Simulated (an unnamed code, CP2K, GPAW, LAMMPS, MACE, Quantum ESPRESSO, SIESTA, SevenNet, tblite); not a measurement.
# GPAW on amorphous 57SiO2-30PbO-13Na2O (mol %) (62 atoms): settings against a plane-wave reference, part 2 of 2

How do the settings of GPAW change the result for amorphous 57SiO2-30PbO-13Na2O (mol %) (62 atoms)? A plane-wave run serves as the yardstick.

Program: GPAW 26.7.0; the method stands at each step. Banners, paths, timers and routine set-up lines are dropped from the logs unmarked, and long logs keep their key lines alone; longer cuts are marked.

So far. Step 3 (PBE, LCAO dzp, h 0.18 Å, other mixer settings): Against the first run (43 %), the force difference from the reference is 43 % (14 SCF steps against 10): another solver or mixer reaches the same state. Step 4 (revPBE, LCAO dzp, h 0.18 Å): Against the first run (43 %), the force difference from the reference is 47 %; the model has changed, so this is no error of the program alone.

### Step 5. PBE, LCAO sz(dzp), h 0.18 Å

Method: Kohn-Sham DFT, PBE, PAW, atomic orbitals (sz(dzp)).

Input file run.py:

```python
import numpy as np
from ase.io import read
from gpaw import GPAW, FermiDirac

atoms = read("structure.xyz")
atoms.calc = GPAW(
    mode="lcao",
    basis="sz(dzp)",
    h=0.18,
    xc="PBE",
    kpts={"size": (1, 1, 1), "gamma": True},
    occupations=FermiDirac(0.05),
    maxiter=200,
    symmetry={"point_group": False},
    txt="gpaw.txt",
)
energy = atoms.get_potential_energy(force_consistent=True)
forces = atoms.get_forces()
print(f"energy {energy:.6f} eV")
print("forces (eV/A)")
for i, (a, f) in enumerate(zip(atoms, forces)):
    print(f"{i:4d} {a.symbol:2s} {f[0]:10.5f} {f[1]:10.5f} {f[2]:10.5f}")
print(f"Fermi level {atoms.calc.get_fermi_level():.4f} eV")
for k in range(len(atoms.calc.get_ibz_k_points())):
    for s in range(atoms.calc.get_number_of_spins()):
        e = atoms.calc.get_eigenvalues(kpt=k, spin=s)
        n = np.searchsorted(e, atoms.calc.get_fermi_level())
        print(f"k {k} spin {s} levels about the Fermi level:", np.round(e[max(n - 6, 0):n], 4).tolist(), "|", np.round(e[n:n + 6], 4).tolist())
```

Input file structure.xyz:

```xyz
62
Lattice="9.39214 0.00000 0.00000 0.00000 9.39214 0.00000 0.00000 0.00000 9.39214" Properties=species:S:1:pos:R:3 pbc="T T T"
[... 62 atom lines left out: the same atoms as in the first run ...]
```

Command:

```sh
$ OMP_NUM_THREADS=1 python run.py > output.txt
```

The log of the run:

```text
energy -300.689824 eV
forces (eV/A)
   0 Si   -1.22266    0.01939    0.59260
   1 Si   -0.85314    1.93395   -1.39177
   2 Si    1.17904    0.02327   -2.91026
   3 Si   -0.90571   -1.47476    0.90439
   4 Si   -0.54882   -0.26678   -0.71482
   5 Si   -1.04249   -1.44684   -0.75445
   6 Si    0.17161   -1.88789    1.39772
   7 Si   -0.99778   -1.83585    1.43158
   8 Si   -1.75095    1.66440    1.42285
   9 Si   -0.08851    0.88492   -1.94558
  10 Si    0.64238    1.19631    2.27976
  11 Si    3.07376    0.77293    0.05972
[...]
57 O    -1.70054    4.32238    2.98929
  58 O     5.90955    0.10837   -0.93228
  59 O    -3.89517    5.63830    1.24700
  60 O     1.34582   -1.70688    5.16316
  61 O     0.13938    0.05026    0.00672
Fermi level 6.4357 eV
k 0 spin 0 levels about the Fermi level: [4.737, 4.7903, 4.8358, 5.0032, 5.108, 5.2603] | [7.5892, 7.9125, 8.2474, 8.5514, 8.7149, 8.8715]
```

gpaw.txt:

```text
Input parameters:
  mode=LCAO(),
  basis={'default': 'sz(dzp)'},
  h=0.18,
  kpts=MonkhorstPack(size=(1, 1, 1), gamma=True),
  maxiter=200,
  occupations=Occupations(name='fermi-dirac', width=0.05, fixmagmom=False),
  symmetry=Symmetry(point_group=False),
  xc=XC(name='PBE')
[... lines left out ...]
  Fermi-Dirac:
[... lines left out ...]
convergence criteria:
- Maximum [total energy] change in last 3 cyles: 0.0005 eV / valence electron
[... lines left out ...]
Converged in 11 steps
[... lines left out ...]
  Free energy:    -300.689824
[... lines left out ...]
Fermi level: 6.436
[... lines left out ...]
|          0 |       -17.851 |     2.000 |
|        ... |               |           |
|        196 |         4.618 |     2.000 |
|        197 |         4.679 |     2.000 |
[...]
|        211 |         9.219 |     0.000 |
|        ... |               |           |
|        248 |        14.944 |     0.000 |
Gap: 2.329 eV
Transition (v -> c):
  (s=0, k=0, n=203, [0.00, 0.00, 0.00]) -> (s=0, k=0, n=204, [0.00, 0.00, 0.00])
No difference between direct/indirect transitions
```

Compared with the plane-wave run:

```
r.m.s. force component                           : 2.254 eV/Å
r.m.s. difference of force components            : 1502 meV/Å
longest difference of force vectors              : 4699 meV/Å
force difference over r.m.s. force               : 168.8 %
slope of forces against the reference's          : 2.284
correlation of force components                  : 0.9018
gap (highest filled to lowest empty level) : 2.329 eV
gap difference                                   : -0.274 eV
```

This is a coarse setting, run to see what it loses.

Against the first run (43 %), the force difference from the reference is 169 %, with 301 basis functions against 900: the smaller basis costs accuracy.

### Step 6. All runs compared

Differences are against the plane-wave reference, forces as r.m.s. over components; share is that over the reference's r.m.s. force, slope the least-squares factor from reference forces to these. Total energies of different programs have different zeros and aren't compared.

```
                                               run  Δ force, r.m.s. (meV/Å)  share (%)  slope  Δ gap (eV)
                                         reference                        -          -      -           -
                      GPAW PBE, LCAO dzp, h 0.18 Å                      385       43.3  1.358     -0.0749
GPAW PBE, LCAO dzp, h 0.18 Å, other mixer settings                      385       43.3  1.357     -0.0746
                   GPAW revPBE, LCAO dzp, h 0.18 Å                      421       47.3  1.391     -0.0199
         GPAW PBE, LCAO sz(dzp), h 0.18 Å (coarse)                     1502        169  2.284      -0.274
```

Rows marked coarse were listed beforehand as settings not expected to be converged; some can still land near the reference.

Within one program, basis, potentials and functional, energies share a zero. Each run against its twin at the usual cutoff or grid and solver:

```
                                               run                twin  Δ energy (meV/atom)  Δ force, r.m.s. (meV/Å)
GPAW PBE, LCAO dzp, h 0.18 Å, other mixer settings  LCAO dzp, h 0.18 Å                    0                     1.27
```

### Step 7. Results

```json
{
 "nearest in forces": "a tie at 43 % of 2 runs: GPAW PBE, LCAO dzp, h 0.18 Å; GPAW PBE, LCAO dzp, h 0.18 Å, other mixer settings"
}
```

What this shows: The PBE runs in local orbitals, coarse settings apart, differ by 43 % in each run; basis, grid and potentials can all enter, and differences of this size make the forces unusable. Rows with another functional or a dispersion term differ by 47 % (GPAW revPBE, LCAO dzp, h 0.18 Å), which mixes the change of model with differences of basis and potentials. Runs with settings chosen to be coarse differ by 169 % (GPAW PBE, LCAO sz(dzp), h 0.18 Å), their programs' other errors included. GPAW PBE, LCAO dzp, h 0.18 Å stiffens the forces by a factor of 1.36 while following their directions (correlation 0.984); the slopes of the 4 GPAW runs lie between 1.36 and 2.28; the difference isn't even, but is largest on one element. At the same functional, gaps differ from the reference's 2.60 eV by between -0.27 and -0.07 eV. The potentials hold different valence shells: 420 electrons in the reference, 408 in GPAW; this bears on differences. The quench rate of 10 K/ps is many orders above laboratory rates, so the cell is likely richer in defects and strain than a real sample. The network of bonds at the start is that of the classical potential that made the cell, and needn't be the one that DFT or experiment would give. The reference's pressure of 6.8 GPa belongs to a cell and atoms that aren't relaxed at this level. The electronic-structure runs sample only Γ, in a cell whose shortest periodic width is 9 Å. Spin–orbit coupling is left out, which matters for the levels of the heavy elements.

[Also dropped from logs without a mark: logging warnings of Python, and SIESTA's first energy breakdown and zero terms.]

[Logs are printed without paths, hosts, clocks, repeated set-up lines and the standing remarks that a program may print on its own settings, such as how far it seeks lower states.]

[Hosts, paths, dates, database ids (printed as entryN), source tags and the programs' standing remarks are cut or masked in the printed files.]

[This study's Quantum ESPRESSO runs used version 7.5.]
